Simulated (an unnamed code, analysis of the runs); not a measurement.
# Scatterers in a linear Sb chain, part 2 of 2

Which defect blocks the current most, and in which spin?

unnamed code; DFT PBE, plane waves, PAW; relaxation of a chain's period (the session's first sound run).

So far, transmission at the energy nearest the Fermi level, one spin: step 5 (transmission between the leads, 14 atoms, defect HH set …) 0.481.

## Step 7: Relaxing the junction, 12 atoms, defect one Sb replaced by Si

This step: DFT PBE, plane waves, PAW; relaxation of a junction in a chain, ends held (unnamed code).

System of this step: linear Sb chain, one Sb replaced by Si. The cell holds 12 atoms: 11 Sb and 1 Si. Its edges and angles: a = 7.500 Å, b = 7.500 Å, c = 32.327 Å, α = 90.0°, β = 90.0°, γ = 90.0°. Regions: held atoms, 7 atoms (7 Sb); free atoms, 5 atoms (4 Sb and 1 Si). Vacuum lies along a and b. The structure's axis is c.

5 atoms at the defect are free to relax, while 7 stay where the perfect chain has them, so that the ends still repeat as a lead.

Contents of input.yaml:

```yaml
crystal:
  lattice:
    - [7.5, 0.0, 0.0]
    - [0.0, 7.5, 0.0]
    - [0.0, 0.0, 32.3270313635]
  atoms:
    - { symbol: Sb, position: [0.5, 0.5, 0.0] }
    - { symbol: Sb, position: [0.5, 0.5, 0.084632556] }
    - { symbol: Sb, position: [0.5, 0.5, 0.169265111] }
    - { symbol: Sb, position: [0.5, 0.5, 0.253897667] }
    - { symbol: Sb, position: [0.5, 0.5, 0.338530223] }
    - { symbol: Sb, position: [0.5, 0.5, 0.423162778] }
    - { symbol: Si, position: [0.5, 0.5, 0.5] }
    - { symbol: Sb, position: [0.5, 0.5, 0.576837222] }
    - { symbol: Sb, position: [0.5, 0.5, 0.661469777] }
    - { symbol: Sb, position: [0.5, 0.5, 0.746102333] }
    - { symbol: Sb, position: [0.5, 0.5, 0.830734889] }
    - { symbol: Sb, position: [0.5, 0.5, 0.915367444] }
kpoints:
  mp_grid: { grid: [1, 1, 2] }
scf:
  occupations: { method: fermi_dirac, width: 0.05 }
hamiltonian:
  xc: pbe
relax:
  constraints: [{ sites: [0, 1, 2, 3, 9, 10, 11] }]
  f_tol: 0.03
  max_steps: 40
```

Started as:

```console
dft run input.yaml --threads 4 --pin off --max-ram 8192MiB --backend cpu --events-out ev --progress --plain --runs-dir out
```

Wall time 21 s (4 threads of Arm Neoverse V1, shared host); peak memory 2.2 GiB.

Step by step:

| step | energy less that of the first step (eV) | largest force component (eV/Å) |
| --- | --- | --- |
| 1 | 0.0000 | 0.3743 |
| 2 | -0.0270 | 0.1792 |
| 3 | -0.0273 | 0.1899 |
| 4 | -0.0325 | 0.0043 |
| 5 | -0.0325 | 0.0038 |

Forces are held to the 16 operations that the run works with; a distortion that breaks them can't arise in this run.

The atoms that moved most (Å):

| atom | dx | dy | dz | length |
| --- | --- | --- | --- | --- |
| Sb9 | 0.000 | 0.000 | 0.058 | 0.058 |
| Sb5 | 0.000 | 0.000 | -0.058 | 0.058 |
| Sb8 | 0.000 | 0.000 | -0.041 | 0.041 |
| Sb6 | 0.000 | 0.000 | 0.041 | 0.041 |

This step gave:

- energy at zero smearing: -71950.2142 eV

The largest force component on a free atom ends at 0.004 eV/Å, under the limit of 0.03. Si ends nearest to Sb at 2.44 Å and Sb at 2.44 Å.

## Step 8: Transmission, 12 atoms, defect one Sb replaced by Si

This step: DFT PBE, plane waves, PAW; transmission of a junction in a chain (unnamed code).

The transmission is computed for this geometry in the same way.

Contents of input.yaml:

```yaml
crystal:
  lattice:
    - [7.5, 0.0, 0.0]
    - [0.0, 7.5, 0.0]
    - [0.0, 0.0, 32.3270313635]
  atoms:
    - { symbol: Sb, position: [0.5, 0.5, 0.0] }
    - { symbol: Sb, position: [0.5, 0.5, 0.084632556] }
    - { symbol: Sb, position: [0.5, 0.5, 0.169265111] }
    - { symbol: Sb, position: [0.5, 0.5, 0.253897667] }
    - { symbol: Sb, position: [0.5, 0.5, 0.3367482555] }
    - { symbol: Sb, position: [0.5, 0.5, 0.4244246472] }
    - { symbol: Si, position: [0.5, 0.5, 0.5] }
    - { symbol: Sb, position: [0.5, 0.5, 0.5755753528] }
    - { symbol: Sb, position: [0.5, 0.5, 0.6632517445] }
    - { symbol: Sb, position: [0.5, 0.5, 0.746102333] }
    - { symbol: Sb, position: [0.5, 0.5, 0.830734889] }
    - { symbol: Sb, position: [0.5, 0.5, 0.915367444] }
kpoints:
  mp_grid: { grid: [1, 1, 4] }
scf:
  occupations: { method: fermi_dirac, width: 0.05 }
hamiltonian:
  xc: pbe
output:
  transmission:
    e_range: [-2, 2]
    de: 0.035
    kmesh: [1, 1]
    reduced_basis: true
    leads: [[11, 0]]
  dos: { projected: true, e_range: [-4, 3] }
  write_potential: true
  write_density: true
  volumetric_format: npy
```

Run time: 38 s. Hardware: 4 threads; peak memory 3 GiB; 2.3 min of CPU time.

Numbers from this step:

| Item | Value |
| --- | --- |
| energy at zero smearing | -71950.2770 eV |
| transmission at the energy nearest the Fermi level, one spin | 2.665 |
| step of the lead's Hamiltonian | 65.7 meV |
| conductance of the junction | 2.660 G₀ |

Table of transmission, one spin by energy, zero at the Fermi level:

| energy (eV) | transmission, one spin |
| --- | --- |
| -2.000 | 0.964 |
| -1.790 | 0.955 |
| -1.615 | 1.49 |
| -1.405 | 1.82 |
| -1.195 | 2.66 |
| -0.985 | 2.90 |
| -0.810 | 2.73 |
| -0.600 | 2.76 |
| -0.390 | 2.87 |
| -0.215 | 2.82 |
| -0.005 | 2.66 |
| 0.205 | 2.47 |
| 0.415 | 2.24 |
| 0.590 | 2.07 |
| 0.800 | 1.95 |
| 1.010 | 1.93 |
| 1.185 | 1.96 |
| 1.395 | 1.97 |
| 1.605 | 1.84 |
| 1.815 | 1.49 |

The open channels of the lead, one spin by energy, zero at the Fermi level:

| energy (eV) | open channels of the lead, one spin |
| --- | --- |
| -2.000 | 1 |
| -1.790 | 1 |
| -1.615 | 3 |
| -1.405 | 3 |
| -1.195 | 3 |
| -0.985 | 3 |
| -0.810 | 3 |
| -0.600 | 3 |
| -0.390 | 3 |
| -0.215 | 3 |
| -0.005 | 3 |
| 0.205 | 3 |
| 0.415 | 3 |
| 0.590 | 3 |
| 0.800 | 3 |
| 1.010 | 3 |
| 1.185 | 3 |
| 1.395 | 3 |
| 1.605 | 3 |
| 1.815 | 3 |

Projected DOS an atom over height of the atomic layer and energy from the Fermi level. Layers: Sb Sb Sb Sb Sb Sb Si Sb Sb Sb Sb Sb (hydrogen named only where alone); broadened by a Gaussian of 0.15 eV, since few k-points sample the long cell.

Values in states/eV, 22 rows by 12 columns, each cell a mean:
```
0.38 0.64 1.33 1.41 0.84 0.37 0.57 0.37 0.84 1.41 1.33 0.64
0.82 0.55 0.47 0.88 0.81 0.35 0.37 0.35 0.81 0.88 0.47 0.55
1.44 0.82 0.34 1.13 1.20 0.49 0.56 0.49 1.20 1.13 0.34 0.82
0.66 0.87 0.64 0.63 0.95 0.62 0.48 0.62 0.95 0.63 0.64 0.87
0.39 1.21 0.98 0.48 1.21 0.82 0.55 0.82 1.21 0.48 0.98 1.21
0.78 0.81 0.99 0.56 0.94 0.98 0.49 0.98 0.94 0.56 0.99 0.81
1.17 0.56 1.12 0.65 0.86 1.15 0.53 1.15 0.86 0.65 1.12 0.56
1.09 0.81 1.01 0.91 0.84 1.41 0.57 1.41 0.84 0.91 1.01 0.81
1.02 1.06 1.03 1.01 0.98 1.39 0.86 1.39 0.98 1.01 1.03 1.06
0.88 1.42 1.13 1.06 1.16 1.42 1.46 1.42 1.16 1.06 1.13 1.42
1.43 1.54 1.25 1.27 1.46 1.85 1.87 1.85 1.46 1.27 1.25 1.54
2.12 1.90 1.66 2.23 2.31 1.79 1.48 1.79 2.31 2.23 1.66 1.90
1.82 1.97 2.18 2.39 1.79 0.97 0.69 0.97 1.79 2.39 2.18 1.97
0.64 0.68 0.70 0.65 0.45 0.27 0.23 0.27 0.45 0.65 0.70 0.68
0.16 0.18 0.22 0.21 0.18 0.14 0.16 0.14 0.18 0.21 0.22 0.18
0.12 0.13 0.15 0.15 0.14 0.12 0.14 0.12 0.14 0.15 0.15 0.13
0.18 0.17 0.13 0.12 0.14 0.18 0.17 0.18 0.14 0.12 0.13 0.17
0.21 0.20 0.17 0.15 0.16 0.19 0.19 0.19 0.16 0.15 0.17 0.20
0.23 0.22 0.20 0.16 0.15 0.15 0.17 0.15 0.15 0.16 0.20 0.22
0.21 0.20 0.19 0.18 0.18 0.17 0.17 0.17 0.18 0.18 0.19 0.20
0.21 0.22 0.23 0.24 0.27 0.26 0.24 0.26 0.27 0.24 0.23 0.22
0.35 0.36 0.36 0.34 0.36 0.32 0.29 0.32 0.36 0.34 0.36 0.36
```
Columns: height of the atomic layer (Å) from 0 to 29.6 (not evenly spaced); rows upwards: energy from the Fermi level (eV) from -3.98 to 1.47.

The conductance is 2.66 G₀, with 3 channels a spin open in the lead. The lead's Hamiltonian steps by 65.7 meV, which the program calls too much for a lead.

## Step 9: Conductance and thermopower from T(E), 12 atoms

This step: Landauer integrals over the computed T(E), interpolated linearly between its energies (analysis of the runs above).

Numbers from this step:

- conductance at 300 K, interpolated from T(E): 2.660 G₀
- thermopower at 300 K: 2.295 μV/K
- Lorenz number over L0: 0.9980

T(E) held rigid; rough near sharp steps of T(E). Conductance at 300 K against shift of the leads' level:

| shift of the leads' level (eV) | conductance at 300 K (G₀) |
| --- | --- |
| -1.6 | 1.29 |
| -1.4 | 1.85 |
| -1.2 | 2.63 |
| -1.0 | 2.89 |
| -0.8 | 2.73 |
| -0.6 | 2.76 |
| -0.4 | 2.86 |
| -0.2 | 2.81 |
| 0.0 | 2.66 |
| 0.2 | 2.47 |
| 0.4 | 2.26 |
| 0.6 | 2.07 |
| 0.8 | 1.95 |
| 1.0 | 1.93 |
| 1.2 | 1.96 |
| 1.4 | 1.97 |
| 1.6 | 1.84 |

T(E) held rigid; rough near sharp steps of T(E). Table of thermopower at 300 K by shift of the leads' level:

| shift of the leads' level (eV) | thermopower at 300 K (μV/K) |
| --- | --- |
| -1.65 | -21.5 |
| -1.55 | -9.07 |
| -1.40 | -17.2 |
| -1.30 | -12.7 |
| -1.20 | -8.13 |
| -1.10 | -3.43 |
| -0.95 | 2.01 |
| -0.85 | 2.08 |
| -0.75 | 0.368 |
| -0.65 | -1.21 |
| -0.50 | -1.37 |
| -0.40 | -0.345 |
| -0.30 | 0.768 |
| -0.15 | 1.79 |
| -0.05 | 2.14 |
| 0.05 | 2.46 |
| 0.15 | 2.82 |
| 0.30 | 3.34 |
| 0.40 | 3.47 |
| 0.50 | 3.30 |
| 0.65 | 2.49 |
| 0.75 | 1.69 |
| 0.85 | 0.829 |
| 0.95 | 0.0568 |
| 1.10 | -0.653 |
| 1.20 | -0.659 |
| 1.30 | -0.191 |
| 1.40 | 0.802 |
| 1.55 | 3.33 |
| 1.65 | 5.71 |

The two levels move by half the bias each and T(E) is held rigid. The current from the zero-bias T(E) by bias:

| bias (V) | current from the zero-bias T(E) (μA) |
| --- | --- |
| 0.000 | 0 |
| 0.100 | 20.6 |
| 0.200 | 41.2 |
| 0.300 | 61.7 |
| 0.400 | 82.2 |
| 0.500 | 103 |
| 0.600 | 123 |
| 0.700 | 143 |
| 0.800 | 163 |
| 0.900 | 183 |
| 1.000 | 202 |
| 1.100 | 221 |
| 1.200 | 240 |
| 1.300 | 259 |
| 1.400 | 277 |
| 1.500 | 295 |
| 1.600 | 314 |
| 1.700 | 332 |
| 1.800 | 350 |
| 1.900 | 369 |
| 2.000 | 387 |

The thermopower is 2.30 μV/K. The Lorenz ratio is 1.00, where the Wiedemann-Franz law gives 1. Moving the level by up to 0.1 eV either way gives 2.0 to 2.6 μV/K.

## Step 10: The open system, 12 atoms, defect one atom moved sideways, not relaxed

This step: DFT PBE, plane waves, PAW; transmission of a junction in a chain (unnamed code).

System of this step: linear Sb chain, one atom moved sideways, not relaxed. The cell holds 12 atoms: 12 Sb. Its edges and angles: a = 7.500 Å, b = 7.500 Å, c = 32.831 Å, α = 90.0°, β = 90.0°, γ = 90.0°. Regions: held atoms, 8 atoms (8 Sb); free atoms, 4 atoms (4 Sb). Vacuum lies along a and b. The structure's axis is c.

input.yaml, the sections that differ from step 8:

```yaml
crystal:
  lattice:
    - [7.5, 0.0, 0.0]
    - [0.0, 7.5, 0.0]
    - [0.0, 0.0, 32.8310313635]
  atoms:
    - { symbol: Sb, position: [0.5, 0.5, 0.0] }
    - { symbol: Sb, position: [0.5, 0.5, 0.083333333] }
    - { symbol: Sb, position: [0.5, 0.5, 0.166666667] }
    - { symbol: Sb, position: [0.5, 0.5, 0.25] }
    - { symbol: Sb, position: [0.5, 0.5, 0.333333333] }
    - { symbol: Sb, position: [0.5, 0.5, 0.416666667] }
    - { symbol: Sb, position: [0.606666667, 0.5, 0.5] }
    - { symbol: Sb, position: [0.5, 0.5, 0.583333333] }
    - { symbol: Sb, position: [0.5, 0.5, 0.666666667] }
    - { symbol: Sb, position: [0.5, 0.5, 0.75] }
    - { symbol: Sb, position: [0.5, 0.5, 0.833333333] }
    - { symbol: Sb, position: [0.5, 0.5, 0.916666667] }
# kpoints, scf, hamiltonian, output: as in step 8
```

Run time: 45 s. Hardware: 4 threads; peak memory 2.4 GiB; 2.7 min of CPU time.

This step gave:

| Quantity | Value |
| --- | --- |
| energy at zero smearing | -77799.7209 eV |
| transmission at the energy nearest the Fermi level, one spin | 2.966 |
| step of the lead's Hamiltonian | 11.2 meV |
| conductance of the junction | 2.965 G₀ |

The transmission, one spin by energy, zero at the Fermi level:

| energy (eV) | transmission, one spin |
| --- | --- |
| -2.00 | 0.857 |
| -1.90 | 0.848 |
| -1.79 | 0.836 |
| -1.69 | 0.815 |
| -1.58 | 1.38 |
| -1.48 | 1.83 |
| -1.37 | 2.09 |
| -1.23 | 2.35 |
| -1.12 | 2.49 |
| -1.02 | 2.60 |
| -0.92 | 2.68 |
| -0.81 | 2.75 |
| -0.70 | 2.81 |
| -0.60 | 2.86 |
| -0.49 | 2.90 |
| -0.39 | 2.93 |
| -0.28 | 2.95 |
| -0.18 | 2.96 |
| -0.07 | 2.97 |
| -0.04 | 2.97 |
| -0.01 | 2.97 |
| 0.07 | 2.96 |
| 0.17 | 2.96 |
| 0.28 | 2.95 |
| 0.38 | 2.91 |
| 0.48 | 2.88 |
| 0.59 | 2.85 |
| 0.69 | 2.81 |
| 0.80 | 2.77 |
| 0.91 | 2.73 |
| 1.01 | 2.68 |
| 1.11 | 2.63 |
| 1.22 | 2.57 |
| 1.36 | 2.47 |
| 1.47 | 2.38 |
| 1.57 | 2.28 |
| 1.68 | 2.17 |
| 1.78 | 2.03 |
| 1.89 | 1.84 |
| 1.99 | 1.34 |

Table of open channels of the lead, one spin by energy, zero at the Fermi level:

| energy (eV) | open channels of the lead, one spin |
| --- | --- |
| -2.000 | 1 |
| -1.895 | 1 |
| -1.790 | 1 |
| -1.685 | 1 |
| -1.615 | 3 |
| -1.510 | 3 |
| -1.405 | 3 |
| -1.300 | 3 |
| -1.195 | 3 |
| -1.090 | 3 |
| -0.985 | 3 |
| -0.915 | 3 |
| -0.810 | 3 |
| -0.705 | 3 |
| -0.600 | 3 |
| -0.495 | 3 |
| -0.390 | 3 |
| -0.285 | 3 |
| -0.215 | 3 |
| -0.110 | 3 |
| -0.005 | 3 |
| 0.100 | 3 |
| 0.205 | 3 |
| 0.310 | 3 |
| 0.415 | 3 |
| 0.485 | 3 |
| 0.590 | 3 |
| 0.695 | 3 |
| 0.800 | 3 |
| 0.905 | 3 |
| 1.010 | 3 |
| 1.115 | 3 |
| 1.185 | 3 |
| 1.290 | 3 |
| 1.395 | 3 |
| 1.500 | 3 |
| 1.605 | 3 |
| 1.710 | 3 |
| 1.815 | 3 |
| 1.885 | 3 |

Projected DOS an atom over height of the atomic layer and energy from the Fermi level. Layers: Sb Sb Sb Sb Sb Sb Sb Sb Sb Sb Sb Sb (hydrogen named only where alone); broadened by a Gaussian of 0.15 eV, since few k-points sample the long cell.

Values in states/eV, 22 rows by 12 columns, each cell a mean:
```
0.88 0.79 0.74 0.90 1.08 0.96 0.84 0.96 1.08 0.90 0.74 0.79
1.02 0.80 0.55 0.67 0.98 0.94 0.84 0.94 0.98 0.67 0.55 0.80
0.64 0.82 0.81 0.62 0.77 0.89 0.89 0.89 0.77 0.62 0.81 0.82
0.66 0.92 0.98 0.69 0.83 1.00 0.99 1.00 0.83 0.69 0.98 0.92
0.88 0.77 0.84 0.86 0.73 0.89 1.18 0.89 0.73 0.86 0.84 0.77
0.94 0.76 0.86 0.89 0.74 0.94 1.12 0.94 0.74 0.89 0.86 0.76
0.85 0.95 0.82 0.99 0.79 0.98 1.14 0.98 0.79 0.99 0.82 0.95
0.82 1.00 0.80 1.01 0.84 0.94 1.37 0.94 0.84 1.01 0.80 1.00
1.17 0.99 1.05 1.15 0.92 1.18 1.50 1.18 0.92 1.15 1.05 0.99
1.27 1.05 1.32 1.09 1.06 1.44 1.32 1.44 1.06 1.09 1.32 1.05
1.27 1.51 1.50 1.16 1.61 1.69 1.52 1.69 1.61 1.16 1.50 1.51
2.05 1.99 1.93 2.13 2.46 2.00 1.57 2.00 2.46 2.13 1.93 1.99
1.96 1.99 2.09 2.07 1.81 1.24 0.88 1.24 1.81 2.07 2.09 1.99
0.61 0.58 0.54 0.49 0.43 0.37 0.37 0.37 0.43 0.49 0.54 0.58
0.25 0.21 0.16 0.17 0.22 0.30 0.39 0.30 0.22 0.17 0.16 0.21
0.23 0.20 0.14 0.13 0.18 0.27 0.34 0.27 0.18 0.13 0.14 0.20
0.12 0.11 0.10 0.10 0.12 0.15 0.18 0.15 0.12 0.10 0.10 0.11
0.11 0.13 0.18 0.21 0.21 0.19 0.20 0.19 0.21 0.21 0.18 0.13
0.15 0.17 0.22 0.27 0.28 0.29 0.30 0.29 0.28 0.27 0.22 0.17
0.13 0.14 0.17 0.20 0.22 0.24 0.25 0.24 0.22 0.20 0.17 0.14
0.31 0.30 0.28 0.25 0.22 0.20 0.19 0.20 0.22 0.25 0.28 0.30
0.52 0.50 0.47 0.43 0.37 0.34 0.32 0.34 0.37 0.43 0.47 0.50
```
Columns: height of the atomic layer (Å) from 0 to 30.1; rows upwards: energy from the Fermi level (eV) from -3.98 to 1.47.

The conductance is 2.97 G₀, with 3 channels a spin open in the lead. The lead's Hamiltonian steps by 11.2 meV, which the program lets pass, though it counts in the error estimate.

## Step 11: Conductance and thermopower from T(E), 12 atoms (run 2)

This step: Landauer integrals over the computed T(E), interpolated linearly between its energies (analysis of the runs above).

Numbers from this step:

```
conductance at 300 K, interpolated from T(E) : 2.965 G₀
thermopower at 300 K                         : 0.04434 μV/K
Lorenz number over L0                        : 0.9988
```

T(E) held rigid; rough near sharp steps of T(E). Table of conductance at 300 K by shift of the leads' level:

| shift of the leads' level (eV) | conductance at 300 K (G₀) |
| --- | --- |
| -1.65 | 0.957 |
| -1.55 | 1.51 |
| -1.40 | 2.02 |
| -1.30 | 2.23 |
| -1.20 | 2.39 |
| -1.10 | 2.52 |
| -0.95 | 2.65 |
| -0.85 | 2.72 |
| -0.75 | 2.78 |
| -0.65 | 2.84 |
| -0.50 | 2.90 |
| -0.40 | 2.93 |
| -0.30 | 2.95 |
| -0.15 | 2.96 |
| -0.05 | 2.97 |
| 0.05 | 2.96 |
| 0.15 | 2.96 |
| 0.30 | 2.93 |
| 0.40 | 2.90 |
| 0.50 | 2.88 |
| 0.65 | 2.83 |
| 0.75 | 2.79 |
| 0.85 | 2.75 |
| 0.95 | 2.71 |
| 1.10 | 2.64 |
| 1.20 | 2.58 |
| 1.30 | 2.51 |
| 1.40 | 2.44 |
| 1.55 | 2.30 |
| 1.65 | 2.19 |

T(E) held rigid; rough near sharp steps of T(E). Table of thermopower at 300 K by shift of the leads' level:

| shift of the leads' level (eV) | thermopower at 300 K (μV/K) |
| --- | --- |
| -1.6 | -33.6 |
| -1.4 | -8.72 |
| -1.2 | -4.41 |
| -1.0 | -2.35 |
| -0.8 | -1.65 |
| -0.6 | -1.12 |
| -0.4 | -0.582 |
| -0.2 | -0.216 |
| 0.0 | 0.0443 |
| 0.2 | 0.323 |
| 0.4 | 0.552 |
| 0.6 | 0.882 |
| 0.8 | 1.04 |
| 1.0 | 1.27 |
| 1.2 | 1.74 |
| 1.4 | 2.47 |
| 1.6 | 3.47 |

The two levels move by half the bias each and T(E) is held rigid. The current from the zero-bias T(E) by bias:

| bias (V) | current from the zero-bias T(E) (μA) |
| --- | --- |
| 0.000 | 0 |
| 0.100 | 23.0 |
| 0.200 | 45.9 |
| 0.300 | 68.9 |
| 0.400 | 91.8 |
| 0.500 | 115 |
| 0.600 | 137 |
| 0.700 | 160 |
| 0.800 | 183 |
| 0.900 | 205 |
| 1.000 | 228 |
| 1.100 | 250 |
| 1.200 | 272 |
| 1.300 | 294 |
| 1.400 | 316 |
| 1.500 | 338 |
| 1.600 | 359 |
| 1.700 | 381 |
| 1.800 | 402 |
| 1.900 | 423 |
| 2.000 | 443 |

The thermopower is 0.0443 μV/K. The Lorenz ratio is 1.00, where the Wiedemann-Franz law gives 1. Moving the level by up to 0.1 eV either way gives -0.081 to 0.17 μV/K.

## Step 12: The same system on other settings

This step: DFT PBE, plane waves, PAW; transmission of a junction in a chain; changed: output.write_density = "write-density", scf.max_iter = 50 (unnamed code).

System of this step: linear Sb chain, HH set into the chain. The cell holds 14 atoms: 12 Sb and 2 H. Cell: a = 7.500 Å, b = 7.500 Å, c = 34.326 Å, α = 90.0°, β = 90.0°, γ = 90.0°. Regions: held atoms, 7 atoms (7 Sb); free atoms, 7 atoms (5 Sb and 2 H). Vacuum lies along a and b. The structure's axis is c.

The input of the transmission run (HH set into the chain) is made doubtful on purpose. The ELF is not written this time.

Contents of input.yaml:

```yaml
crystal:
  lattice:
    - [7.5, 0.0, 0.0]
    - [0.0, 7.5, 0.0]
    - [0.0, 0.0, 34.3256313635]
  atoms:
    - { symbol: Sb, position: [0.5, 0.5, 0.0] }
    - { symbol: Sb, position: [0.5, 0.5, 0.079704849] }
    - { symbol: Sb, position: [0.5, 0.5, 0.159409699] }
    - { symbol: Sb, position: [0.5, 0.5, 0.239114548] }
    - { symbol: Sb, position: [0.5, 0.5, 0.3154850436] }
    - { symbol: Sb, position: [0.5, 0.5, 0.3926945088] }
    - { symbol: Sb, position: [0.5, 0.5, 0.4657789466] }
    - { symbol: Sb, position: [0.5, 0.5, 0.6113554158] }
    - { symbol: Sb, position: [0.5, 0.5, 0.6844873721] }
    - { symbol: Sb, position: [0.5, 0.5, 0.760885452] }
    - { symbol: Sb, position: [0.5, 0.5, 0.840590301] }
    - { symbol: Sb, position: [0.5, 0.5, 0.920295151] }
    - { symbol: H, position: [0.5, 0.5, 0.5273694671] }
    - { symbol: H, position: [0.5, 0.5, 0.549931777] }
kpoints:
  mp_grid: { grid: [1, 1, 4] }
scf:
  occupations: { method: fermi_dirac, width: 0.05 }
  max_iter: 50
hamiltonian:
  xc: pbe
output:
  transmission:
    e_range: [-2, 2]
    de: 0.035
    kmesh: [1, 1]
    reduced_basis: true
    leads: [[11, 0]]
  dos: { projected: true, e_range: [-4, 3] }
  write_potential: true
  write-density: true
  volumetric_format: npy
```

Wall time 0.02 s (4 threads); peak memory 0.022 GiB.

The program refused the input before any cycle.

The program's message: “Error: YAML parse error: error: line 37 column 3: unknown field `write-density`, expected one of write_density, write_potential, write_potential_components, volumetric_format, write_bands, fatbands, p …”

A key was misspelt on purpose.

## Step 13: Summary of results

* conductance of the perfect wire: 3.00 G₀
* conductance, HH set into the chain: 0.481 G₀
* thermopower, HH set into the chain: -0.243 μV/K
* conductance, one Sb replaced by Si: 2.66 G₀
* thermopower, one Sb replaced by Si: 2.30 μV/K
* conductance, one atom moved sideways, not relaxed: 2.97 G₀
* thermopower, one atom moved sideways, not relaxed: 0.0443 μV/K

**Reading.** The lowest conductance comes with HH set into the chain (0.481 G₀) and the highest with one atom moved sideways, not relaxed (2.97 G₀). With HH set into the chain, 16 % of the conductance of that run's own lead (3.00 G₀) is left, so it blocks most of the current. With one Sb replaced by Si, 89 % of the conductance of that run's own lead (3.00 G₀) is left, so it scatters little at the Fermi level. With one atom moved sideways, not relaxed, 99 % of the conductance of that run's own lead (3.00 G₀) is left, so it scatters little at the Fermi level. Transport is coherent and elastic here: the atoms are frozen, so scattering by vibrations plays no part. The free region is short: held atoms still bear up to 1.3 eV/Å after a relaxation, and in that cell it isn't centred on the defect. Spin-orbit coupling is left out, which matters for the bands of heavy atoms. In 2 runs the program finds the step of the lead's Hamiltonian too large, so longer leads may change the transmission. A cell with an odd number of electrons ran without spin; a level of the scatterer near the Fermi level could split if spin were allowed. The lead's cell of one atom keeps the chain straight and evenly spaced; a zigzag or dimerised form may lie lower.

[Logs are printed without paths, hosts, clocks, repeated set-up lines and the standing remarks that a program may print on its own settings, such as how far it seeks lower states.]

[Hosts, paths, dates, database ids (printed as entryN), source tags and the programs' standing remarks are cut or masked in the printed files.]
